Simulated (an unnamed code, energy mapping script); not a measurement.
# CrTe in the zinc-blende structure: energy mapping under PBE+U (3.5 eV)

Wanted: the magnetic order of CrTe in the zinc-blende structure, its couplings and an estimate of its ordering temperature, by PBE+U (3.5 eV).

Program: the unnamed code. Level of theory: PBE with U = 3.5 eV on Cr d, ortho-atomic projectors; plane waves, U on orthogonalised atomic orbitals unless named otherwise, collinear spin, no spin–orbit coupling. Results are calculated unless marked as measured.

Report form: the programs' logs are mostly left out.

### 1. The structure

Symmetry: F-43m, No. 216, cubic system. Conventional cell: a = 6.374 Å, b = 6.374 Å, c = 6.374 Å, α = 90.00°, β = 90.00°, γ = 90.00°. Nearest to Cr lie 4 Te at 2.76 Å. Te has 4 Cr at 2.76 Å nearest. zincblende prototype, lattice guessed from radii. Farther neighbours and most contacts between anions are not listed.

This cell was built for the study (zincblende prototype, lattice guessed from radii), not taken from an experiment; the compound need not form in this structure.

The cell was relaxed beforehand in the unnamed code under PBE with U = 3.5 eV on Cr d, ortho-atomic projectors, from parallel moments.

The U corrects the self-interaction that lets semilocal functionals spread d and f electrons too far. Its value here is typed, not computed.

### 2. Probe run

One run in the crystal's own cell, under PBE with U = 3.15 eV on Cr d, ortho-atomic projectors, shows which elements keep a moment. Transition or f elements with 0.3 μB or more enter the spin model; moments induced on other atoms do not.

File input.yaml:

```yaml
crystal:
  lattice:
    - [0.0, 3.18706341, 3.18706341]
    - [3.18706341, 0.0, 3.18706341]
    - [3.18706341, 3.18706341, 0.0]
  atoms:
    - { symbol: Cr, position: [0.0, 0.0, 0.0], spin: 3.0 }
    - { symbol: Te, position: [0.25, 0.25, 0.25] }
magnetization:
  spin_polarized: true
kpoints:
  mp_grid: { grid: [7, 7, 7] }
hamiltonian:
  xc: pbe
  hubbard:
    sites: [{ species: Cr, l: d, u_eff: 3.15 }]
    projectors: ortho-atomic
scf:
  occupations: { method: fermi_dirac, width: 0.05 }
output:
  eigenvalues: true
```

The run is started by

```
$ dft run input.yaml --threads 4 --pin off --max-ram 8192MiB --backend cpu --events-out ev --progress --plain --runs-dir out
```

The job ended after 5.3 s (4 threads of Intel Xeon at 2.70GHz, shared host; peak memory 0.43 GiB; 17 s of CPU time).

Spin moment in the sphere by atom:

| atom | spin moment in the sphere (μB) |
| --- | --- |
| Cr1 | 3.92 |
| Te2 | -0.30 |

The run ends ferromagnetic; Cr carries the moments.

### 3. Seed run in the crystal's own cell

A corrected shell can settle in several orbital fillings. One parallel run, with an occupation width a fifth wider than the orders use, therefore is to supply the occupation matrices. All orders start from them.

input.yaml, the sections that differ from step 2:

```yaml
kpoints:
  mp_grid: { grid: [10, 10, 10] }
hamiltonian:
  xc: pbe
  hubbard:
    sites: [{ species: Cr, l: d, u_eff: 3.5 }]
    projectors: ortho-atomic
scf:
  occupations: { method: fermi_dirac, width: 0.06 }
# crystal, magnetization, output: as in step 2
```

Wall time 8.5 s (4 threads); peak memory 0.52 GiB; 29 s of CPU time.

Numbers from this step:

```
final state                       : ferromagnetic
electrons in the corrected shells : 4.853 e
largest moment                    : 3.939 μB
```

### 4. Order 1: parallel, cell A of 4 atoms

Each cell gets its own parallel run on the same mesh, so that most of the mesh error cancels in the differences.

File input.yaml:

```yaml
crystal:
  lattice:
    - [0.0, -3.18706341, -3.18706341]
    - [-3.18706341, 0.0, -3.18706341]
    - [3.18706341, 3.18706341, -6.37412682]
  atoms:
    - { symbol: Cr, position: [0.5, 0.5, 0.5], spin: 3.0 }
    - { symbol: Cr, position: [0.0, 0.0, 0.0], spin: 3.0 }
    - { symbol: Te, position: [0.125, 0.125, 0.625] }
    - { symbol: Te, position: [0.625, 0.625, 0.125] }
magnetization:
  spin_polarized: true
kpoints:
  mp_grid: { grid: [9, 9, 9] }
hamiltonian:
  xc: pbe
  hubbard:
    sites:
      - { species: Cr, l: d, u_eff: 3.5 }
      - { site: 0, l: d, u_eff: 3.5, starting_ns: [{ spin: up, occupation_matrix: cr1_major }, { spin: down, occupation_matrix: cr1_minor }] }
      - { site: 1, l: d, u_eff: 3.5, starting_ns: [{ spin: up, occupation_matrix: cr1_major }, { spin: down, occupation_matrix: cr1_minor }] }
    projectors: ortho-atomic
    occupation_matrices:
      cr1_major:
        matrix:
          - [0.974, 0.0, 0.0, 0.0, 0.0]
          - [0.0, 0.895, 0.0, 0.0, 0.0]
          - [0.0, 0.0, 0.895, 0.0, 0.0]
          - [0.0, 0.0, 0.0, 0.974, 0.0]
          - [0.0, 0.0, 0.0, 0.0, 0.895]
      cr1_minor:
        matrix:
          - [0.023, 0.0, 0.0, 0.0, 0.0]
          - [0.0, 0.058, 0.0, 0.0, 0.0]
          - [0.0, 0.0, 0.058, 0.0, 0.0]
          - [0.0, 0.0, 0.0, 0.023, 0.0]
          - [0.0, 0.0, 0.0, 0.0, 0.058]
scf:
  occupations: { method: fermi_dirac, width: 0.05 }
output:
  eigenvalues: true
  write_density: true
  write_potential: true
  elf: true
  volumetric_format: npy
```

The job ended after 56 s (4 threads; peak memory 0.99 GiB).

Spin moment in the sphere by atom:

| atom | spin moment in the sphere (μB) |
| --- | --- |
| Cr1 | 3.94 |
| Cr2 | 3.94 |
| Te3 | -0.31 |
| Te4 | -0.31 |

The run ends ferromagnetic.

Spin density in the ac plane at fractional y = 0.000, with atoms of Cr within 0.2 Å of it.

Ten even steps from '0' (-0.1 e/Å³) to '9' (5.2 e/Å³), each cell a mean:
```
74100000000014
22100000000001
00000000000000
00000000000000
00000000000000
00000000000000
00000000000000
00000000000000
00000000000000
00000000000000
00000000000000
00000000000000
00000000000000
00000000000000
00000000000000
00000000000000
00000000000000
00000000000000
00000000000000
00000000000000
00000000000000
10000000000011
42000000000024
95100000000027
```
Columns run along a (4.5 Å), rows up along c (7.8 Å). Atoms in or near the plane, at fractional coordinates: Cr at (0.00, 0.00).

ELF in the ac plane at fractional y = 0.000, with atoms of Cr within 0.2 Å of it. It is the smooth field of the valence electrons, not physical close to the nuclei.

Values, 24 rows by 14 columns, each cell a mean:
```
0.89 0.82 0.55 0.20 0.19 0.33 0.43 0.46 0.43 0.34 0.20 0.19 0.50 0.80
0.65 0.61 0.41 0.18 0.15 0.21 0.26 0.27 0.27 0.24 0.18 0.15 0.26 0.50
0.26 0.26 0.20 0.16 0.15 0.14 0.12 0.11 0.11 0.12 0.13 0.15 0.16 0.19
0.32 0.31 0.32 0.33 0.28 0.18 0.08 0.05 0.04 0.05 0.09 0.19 0.28 0.32
0.63 0.63 0.63 0.61 0.53 0.35 0.15 0.05 0.02 0.03 0.09 0.26 0.46 0.59
0.63 0.60 0.60 0.63 0.65 0.56 0.33 0.12 0.03 0.04 0.11 0.35 0.57 0.66
0.51 0.45 0.41 0.47 0.55 0.62 0.53 0.28 0.08 0.05 0.13 0.40 0.60 0.60
0.47 0.32 0.20 0.29 0.45 0.56 0.60 0.43 0.16 0.07 0.13 0.39 0.60 0.58
0.48 0.30 0.12 0.16 0.36 0.52 0.62 0.53 0.25 0.09 0.11 0.34 0.58 0.60
0.55 0.43 0.28 0.25 0.38 0.51 0.62 0.59 0.33 0.13 0.10 0.25 0.51 0.64
0.63 0.55 0.48 0.45 0.49 0.56 0.65 0.59 0.35 0.15 0.09 0.17 0.38 0.60
0.63 0.65 0.61 0.58 0.59 0.64 0.66 0.55 0.33 0.15 0.09 0.11 0.24 0.45
0.41 0.55 0.63 0.65 0.65 0.64 0.56 0.43 0.24 0.12 0.07 0.07 0.12 0.23
0.19 0.29 0.39 0.46 0.47 0.44 0.36 0.25 0.14 0.07 0.05 0.05 0.06 0.09
0.06 0.10 0.15 0.19 0.20 0.19 0.15 0.11 0.06 0.04 0.03 0.03 0.03 0.04
0.03 0.03 0.05 0.06 0.07 0.07 0.06 0.04 0.03 0.03 0.02 0.03 0.03 0.02
0.03 0.04 0.05 0.07 0.08 0.08 0.07 0.06 0.04 0.03 0.03 0.04 0.04 0.04
0.06 0.06 0.09 0.13 0.17 0.19 0.17 0.13 0.09 0.06 0.06 0.08 0.08 0.08
0.12 0.13 0.17 0.26 0.34 0.38 0.37 0.31 0.22 0.15 0.12 0.12 0.13 0.13
0.14 0.16 0.23 0.36 0.46 0.51 0.51 0.47 0.37 0.25 0.17 0.14 0.13 0.13
0.16 0.15 0.22 0.39 0.52 0.59 0.60 0.58 0.50 0.34 0.20 0.14 0.17 0.19
0.48 0.29 0.17 0.32 0.51 0.62 0.63 0.63 0.57 0.39 0.20 0.21 0.42 0.54
0.80 0.60 0.28 0.21 0.42 0.59 0.63 0.63 0.58 0.40 0.20 0.29 0.63 0.81
0.93 0.80 0.46 0.18 0.29 0.49 0.58 0.59 0.55 0.39 0.20 0.28 0.67 0.89
```
Columns run along a (4.5 Å), rows up along c (7.8 Å). Atoms in or near the plane, at fractional coordinates: Cr at (0.00, 0.00).

### 5. Order 2: compensated +−, cell A of 4 atoms

This order reverses 6 of the 12 neighbours at 4.51 Å, 6 of the 6 neighbours at 6.37 Å and 12 of the 24 neighbours at 7.81 Å, counted for an average magnetic atom.

input.yaml, as its differences from that of step 4:

```diff
@@ -7,3 +7,3 @@
     - { symbol: Cr, position: [0.5, 0.5, 0.5], spin: 3.0 }
-    - { symbol: Cr, position: [0.0, 0.0, 0.0], spin: 3.0 }
+    - { symbol: Cr, position: [0.0, 0.0, 0.0], spin: -3.0 }
     - { symbol: Te, position: [0.125, 0.125, 0.625] }
@@ -20,3 +20,3 @@
       - { site: 0, l: d, u_eff: 3.5, starting_ns: [{ spin: up, occupation_matrix: cr1_major }, { spin: down, occupation_matrix: cr1_minor }] }
-      - { site: 1, l: d, u_eff: 3.5, starting_ns: [{ spin: up, occupation_matrix: cr1_major }, { spin: down, occupation_matrix: cr1_minor }] }
+      - { site: 1, l: d, u_eff: 3.5, starting_ns: [{ spin: up, occupation_matrix: cr1_minor }, { spin: down, occupation_matrix: cr1_major }] }
     projectors: ortho-atomic
```

The job ended after 26 s (4 threads; peak memory 0.93 GiB).

Spin moment in the sphere by atom:

| atom | spin moment in the sphere (μB) |
| --- | --- |
| Cr1 | 3.93 |
| Cr2 | -3.93 |
| Te3 | -0.20 |
| Te4 | 0.20 |

The run ends antiferromagnetic, 225.17 meV a magnetic atom above the parallel order of its cell (energies taken at zero occupation width, not the printed F).

Spin density in the ac plane at fractional y = 0.000, with atoms of Cr within 0.2 Å of it.

Values in e/Å³, 24 rows by 14 columns, each cell a mean:
```
-4.0 -2.6 -0.8 -0.2 -0.1  0.0  0.0  0.0  0.0  0.0 -0.1 -0.2 -0.8 -2.4
-1.4 -1.2 -0.5 -0.2 -0.1  0.0  0.0  0.0  0.0  0.0  0.0 -0.1 -0.3 -0.8
-0.3 -0.3 -0.2 -0.1  0.0  0.0  0.0  0.0  0.0  0.0  0.0  0.0 -0.1 -0.2
-0.1 -0.1 -0.1  0.0  0.0  0.0  0.0  0.0  0.0  0.0  0.0  0.0  0.0  0.0
 0.0  0.0  0.0  0.0  0.0  0.0  0.0  0.0  0.0  0.0  0.0  0.0  0.0  0.0
 0.0  0.0  0.0  0.0  0.0  0.0  0.0  0.0  0.0  0.0  0.0  0.0  0.0  0.0
 0.0  0.0  0.0  0.0  0.0  0.0  0.0  0.0  0.0  0.0  0.0  0.0  0.0  0.0
 0.0  0.0  0.0  0.0  0.0  0.0  0.0  0.0  0.0  0.0  0.0  0.0  0.0  0.0
 0.0  0.0  0.0  0.0  0.0  0.0  0.0  0.0  0.0  0.0  0.0  0.0  0.0  0.0
 0.0  0.0  0.0  0.0  0.0  0.0  0.0  0.0  0.0  0.0  0.0  0.0  0.0  0.0
 0.0  0.0  0.0  0.0  0.0  0.0  0.0  0.0  0.0  0.0  0.0  0.0  0.0  0.0
 0.0  0.0  0.0  0.0  0.0  0.0  0.0  0.0  0.0  0.0  0.0  0.0  0.0  0.0
 0.0  0.0  0.0  0.0  0.0  0.0  0.0  0.0  0.0  0.0  0.0  0.0  0.0  0.0
 0.0  0.0  0.0  0.0  0.0  0.0  0.0  0.0  0.0  0.0  0.0  0.0  0.0  0.0
 0.0  0.0  0.0  0.0  0.0  0.0  0.0  0.0  0.0  0.0  0.0  0.0  0.0  0.0
 0.0  0.0  0.0  0.0  0.0  0.0  0.0  0.0  0.0  0.0  0.0  0.0  0.0  0.0
 0.0  0.0  0.0  0.0  0.0  0.0  0.0  0.0  0.0  0.0  0.0  0.0  0.0  0.0
 0.0  0.0  0.0  0.0  0.0  0.0  0.0  0.0  0.0  0.0  0.0  0.0  0.0  0.0
 0.0  0.0  0.0  0.0  0.0  0.0  0.0  0.0  0.0  0.0  0.0  0.0  0.0  0.0
-0.1  0.0  0.0  0.0  0.0  0.0  0.0  0.0  0.0  0.0  0.0 -0.1 -0.1 -0.1
-0.2 -0.1  0.0  0.0  0.0  0.0  0.0  0.0  0.0  0.0 -0.1 -0.1 -0.2 -0.2
-0.7 -0.3 -0.1  0.0  0.0  0.0  0.0  0.0  0.0  0.0 -0.1 -0.2 -0.5 -0.8
-2.5 -1.2 -0.3 -0.1  0.0  0.0  0.0  0.0  0.0  0.0 -0.1 -0.3 -1.2 -2.5
-5.2 -2.6 -0.7 -0.1  0.0  0.0  0.0  0.0  0.0  0.0 -0.1 -0.3 -1.4 -3.9
```
Columns run along a (4.5 Å), rows up along c (7.8 Å). Atoms in or near the plane, at fractional coordinates: Cr at (0.00, 0.00).

ELF in the ac plane at fractional y = 0.000, with atoms of Cr within 0.2 Å of it. It is the smooth field of the valence electrons, not physical close to the nuclei.

Values, 24 rows by 14 columns, each cell a mean:
```
0.89 0.82 0.55 0.19 0.19 0.33 0.43 0.46 0.44 0.33 0.20 0.19 0.50 0.80
0.65 0.62 0.42 0.18 0.15 0.20 0.26 0.28 0.27 0.23 0.18 0.15 0.26 0.50
0.26 0.26 0.19 0.15 0.15 0.14 0.12 0.12 0.12 0.12 0.13 0.15 0.15 0.19
0.30 0.29 0.30 0.31 0.26 0.17 0.08 0.05 0.04 0.05 0.09 0.18 0.27 0.30
0.63 0.63 0.63 0.60 0.51 0.34 0.15 0.05 0.02 0.03 0.09 0.25 0.45 0.58
0.64 0.61 0.61 0.64 0.65 0.55 0.31 0.12 0.03 0.04 0.11 0.33 0.56 0.66
0.52 0.45 0.42 0.48 0.55 0.61 0.51 0.27 0.08 0.05 0.13 0.38 0.59 0.60
0.47 0.32 0.20 0.29 0.45 0.55 0.59 0.42 0.16 0.07 0.12 0.37 0.58 0.57
0.48 0.30 0.12 0.16 0.36 0.51 0.61 0.52 0.25 0.10 0.11 0.33 0.57 0.59
0.54 0.43 0.28 0.25 0.38 0.51 0.62 0.58 0.33 0.13 0.10 0.25 0.50 0.63
0.63 0.55 0.47 0.44 0.48 0.56 0.64 0.59 0.35 0.15 0.09 0.17 0.38 0.59
0.63 0.65 0.61 0.58 0.59 0.63 0.65 0.55 0.33 0.15 0.09 0.11 0.24 0.45
0.42 0.55 0.63 0.65 0.65 0.64 0.56 0.43 0.25 0.12 0.07 0.07 0.12 0.23
0.19 0.30 0.40 0.46 0.47 0.44 0.36 0.26 0.14 0.08 0.05 0.05 0.06 0.10
0.06 0.10 0.15 0.19 0.21 0.20 0.16 0.11 0.06 0.04 0.03 0.03 0.03 0.04
0.03 0.03 0.05 0.06 0.07 0.07 0.06 0.05 0.03 0.03 0.03 0.03 0.03 0.03
0.03 0.04 0.05 0.06 0.08 0.08 0.07 0.05 0.04 0.03 0.04 0.05 0.05 0.04
0.07 0.07 0.08 0.13 0.16 0.18 0.16 0.13 0.09 0.07 0.07 0.09 0.10 0.09
0.14 0.14 0.17 0.25 0.32 0.37 0.35 0.30 0.21 0.15 0.14 0.15 0.16 0.15
0.16 0.18 0.23 0.35 0.44 0.50 0.50 0.46 0.36 0.26 0.19 0.16 0.16 0.16
0.18 0.17 0.23 0.39 0.52 0.58 0.59 0.57 0.49 0.34 0.21 0.16 0.19 0.21
0.48 0.29 0.18 0.32 0.51 0.61 0.63 0.62 0.57 0.39 0.20 0.21 0.42 0.55
0.80 0.60 0.27 0.21 0.42 0.59 0.63 0.63 0.58 0.40 0.19 0.29 0.63 0.81
0.93 0.81 0.46 0.17 0.29 0.49 0.58 0.59 0.55 0.39 0.19 0.28 0.67 0.89
```
Columns run along a (4.5 Å), rows up along c (7.8 Å). Atoms in or near the plane, at fractional coordinates: Cr at (0.00, 0.00).

### 6. Run 3 (parallel; cell B, 4 atoms)

The parallel order again, as the reference for this cell.

This run holds the same structure in another cell (c 7.807 → 6.374 Å, α 73.2 → 90.0°, β 73.2 → 90.0°, γ 60.0 → 90.0°).

File input.yaml:

```yaml
crystal:
  lattice:
    - [0.0, -3.18706341, -3.18706341]
    - [0.0, 3.18706341, -3.18706341]
    - [6.37412682, 0.0, 0.0]
  atoms:
    - { symbol: Cr, position: [0.5, 0.5, 0.5], spin: 3.0 }
    - { symbol: Cr, position: [0.0, 0.0, 0.0], spin: 3.0 }
    - { symbol: Te, position: [0.0, 0.5, 0.75] }
    - { symbol: Te, position: [0.5, 0.0, 0.25] }
magnetization:
  spin_polarized: true
kpoints:
  mp_grid: { grid: [8, 8, 6] }
hamiltonian:
  xc: pbe
  hubbard:
    sites:
      - { species: Cr, l: d, u_eff: 3.5 }
      - { site: 0, l: d, u_eff: 3.5, starting_ns: [{ spin: up, occupation_matrix: cr1_major }, { spin: down, occupation_matrix: cr1_minor }] }
      - { site: 1, l: d, u_eff: 3.5, starting_ns: [{ spin: up, occupation_matrix: cr1_major }, { spin: down, occupation_matrix: cr1_minor }] }
    projectors: ortho-atomic
    occupation_matrices:
      cr1_major:
        matrix:
          - [0.974, 0.0, 0.0, 0.0, 0.0]
          - [0.0, 0.895, 0.0, 0.0, 0.0]
          - [0.0, 0.0, 0.895, 0.0, 0.0]
          - [0.0, 0.0, 0.0, 0.974, 0.0]
          - [0.0, 0.0, 0.0, 0.0, 0.895]
      cr1_minor:
        matrix:
          - [0.023, 0.0, 0.0, 0.0, 0.0]
          - [0.0, 0.058, 0.0, 0.0, 0.0]
          - [0.0, 0.0, 0.058, 0.0, 0.0]
          - [0.0, 0.0, 0.0, 0.023, 0.0]
          - [0.0, 0.0, 0.0, 0.0, 0.058]
scf:
  occupations: { method: fermi_dirac, width: 0.05 }
output:
  eigenvalues: true
```

The job ended after 32 s (4 threads; peak memory 0.81 GiB).

The run ends ferromagnetic. For each magnetic atom its energy differs from the parallel run of the first cell by 1.54 meV, an error that one common reference would have brought in.

### 7. Compensated +− start in cell B (4 atoms)

This order reverses 8 of the 12 neighbours at 4.51 Å, 0 of the 6 neighbours at 6.37 Å and 16 of the 24 neighbours at 7.81 Å, counted for an average magnetic atom.

input.yaml, as its differences from that of step 6:

```diff
@@ -7,3 +7,3 @@
     - { symbol: Cr, position: [0.5, 0.5, 0.5], spin: 3.0 }
-    - { symbol: Cr, position: [0.0, 0.0, 0.0], spin: 3.0 }
+    - { symbol: Cr, position: [0.0, 0.0, 0.0], spin: -3.0 }
     - { symbol: Te, position: [0.0, 0.5, 0.75] }
@@ -20,3 +20,3 @@
       - { site: 0, l: d, u_eff: 3.5, starting_ns: [{ spin: up, occupation_matrix: cr1_major }, { spin: down, occupation_matrix: cr1_minor }] }
-      - { site: 1, l: d, u_eff: 3.5, starting_ns: [{ spin: up, occupation_matrix: cr1_major }, { spin: down, occupation_matrix: cr1_minor }] }
+      - { site: 1, l: d, u_eff: 3.5, starting_ns: [{ spin: up, occupation_matrix: cr1_minor }, { spin: down, occupation_matrix: cr1_major }] }
     projectors: ortho-atomic
```

Run time: 29 s. Hardware: 4 threads; peak memory 0.83 GiB; 1.7 min of CPU time.

The run ends antiferromagnetic, 297.67 meV a magnetic atom above the parallel order of its cell (energies taken at zero occupation width, not the printed F).

### 8. Run 5 (parallel; cell C, 6 atoms)

File input.yaml:

```yaml
crystal:
  lattice:
    - [0.0, 3.18706341, 3.18706341]
    - [-3.18706341, 0.0, -3.18706341]
    - [-6.37412682, -6.37412682, 6.37412682]
  atoms:
    - { symbol: Cr, position: [0.0, 0.0, 0.0], spin: 3.0 }
    - { symbol: Cr, position: [0.333333333, 0.666666667, 0.666666667], spin: 3.0 }
    - { symbol: Cr, position: [0.666666667, 0.333333333, 0.333333333], spin: 3.0 }
    - { symbol: Te, position: [0.333333333, 0.666666667, 0.916666667] }
    - { symbol: Te, position: [0.666666667, 0.333333333, 0.583333333] }
    - { symbol: Te, position: [0.0, 0.0, 0.25] }
magnetization:
  spin_polarized: true
kpoints:
  mp_grid: { grid: [9, 9, 4] }
hamiltonian:
  xc: pbe
  hubbard:
    sites:
      - { species: Cr, l: d, u_eff: 3.5 }
      - { site: 0, l: d, u_eff: 3.5, starting_ns: [{ spin: up, occupation_matrix: cr1_major }, { spin: down, occupation_matrix: cr1_minor }] }
      - { site: 1, l: d, u_eff: 3.5, starting_ns: [{ spin: up, occupation_matrix: cr1_major }, { spin: down, occupation_matrix: cr1_minor }] }
      - { site: 2, l: d, u_eff: 3.5, starting_ns: [{ spin: up, occupation_matrix: cr1_major }, { spin: down, occupation_matrix: cr1_minor }] }
    projectors: ortho-atomic
    occupation_matrices:
      cr1_major:
        matrix:
          - [0.974, 0.0, 0.0, 0.0, 0.0]
          - [0.0, 0.895, 0.0, 0.0, 0.0]
          - [0.0, 0.0, 0.895, 0.0, 0.0]
          - [0.0, 0.0, 0.0, 0.974, 0.0]
          - [0.0, 0.0, 0.0, 0.0, 0.895]
      cr1_minor:
        matrix:
          - [0.023, 0.0, 0.0, 0.0, 0.0]
          - [0.0, 0.058, 0.0, 0.0, 0.0]
          - [0.0, 0.0, 0.058, 0.0, 0.0]
          - [0.0, 0.0, 0.0, 0.023, 0.0]
          - [0.0, 0.0, 0.0, 0.0, 0.058]
scf:
  occupations: { method: fermi_dirac, width: 0.05 }
output:
  eigenvalues: true
```

Elapsed: 45 s, on 4 threads; peak memory 1.1 GiB; 2.8 min of CPU time.

The run ends ferromagnetic. For each magnetic atom its energy differs from the parallel run of the first cell by -0.15 meV, an error that one common reference would have brought in.

### 9. Order 6: uncompensated ++−, cell C of 6 atoms

This order reverses 4 of the 12 neighbours at 4.51 Å, 4 of the 6 neighbours at 6.37 Å and 12 of the 24 neighbours at 7.81 Å, counted for an average magnetic atom.

input.yaml, as its differences from that of step 8:

```diff
@@ -8,3 +8,3 @@
     - { symbol: Cr, position: [0.333333333, 0.666666667, 0.666666667], spin: 3.0 }
-    - { symbol: Cr, position: [0.666666667, 0.333333333, 0.333333333], spin: 3.0 }
+    - { symbol: Cr, position: [0.666666667, 0.333333333, 0.333333333], spin: -3.0 }
     - { symbol: Te, position: [0.333333333, 0.666666667, 0.916666667] }
@@ -23,3 +23,3 @@
       - { site: 1, l: d, u_eff: 3.5, starting_ns: [{ spin: up, occupation_matrix: cr1_major }, { spin: down, occupation_matrix: cr1_minor }] }
-      - { site: 2, l: d, u_eff: 3.5, starting_ns: [{ spin: up, occupation_matrix: cr1_major }, { spin: down, occupation_matrix: cr1_minor }] }
+      - { site: 2, l: d, u_eff: 3.5, starting_ns: [{ spin: up, occupation_matrix: cr1_minor }, { spin: down, occupation_matrix: cr1_major }] }
     projectors: ortho-atomic
```

Elapsed: 62 s, on 4 threads; peak memory 1.2 GiB; 3.6 min of CPU time.

The run ends ferrimagnetic, 142.06 meV a magnetic atom above the parallel order of its cell (energies taken at zero occupation width, not the printed F).

(Part 1 of 2 ends here.)

[Logs and program files are shortened in this print: banners, set-up blocks, solver, clock and traceback lines can be left out without a mark of their own.]

[Logs are printed without paths, hosts, clocks, repeated set-up lines and the standing remarks that a program may print on its own settings, such as how far it seeks lower states.]

[Hosts, paths, dates, database ids (printed as entryN), source tags and the programs' standing remarks are cut or masked in the printed files.]

[Where a cell is said to come from a database of computed structures, the database is the Materials Project.]
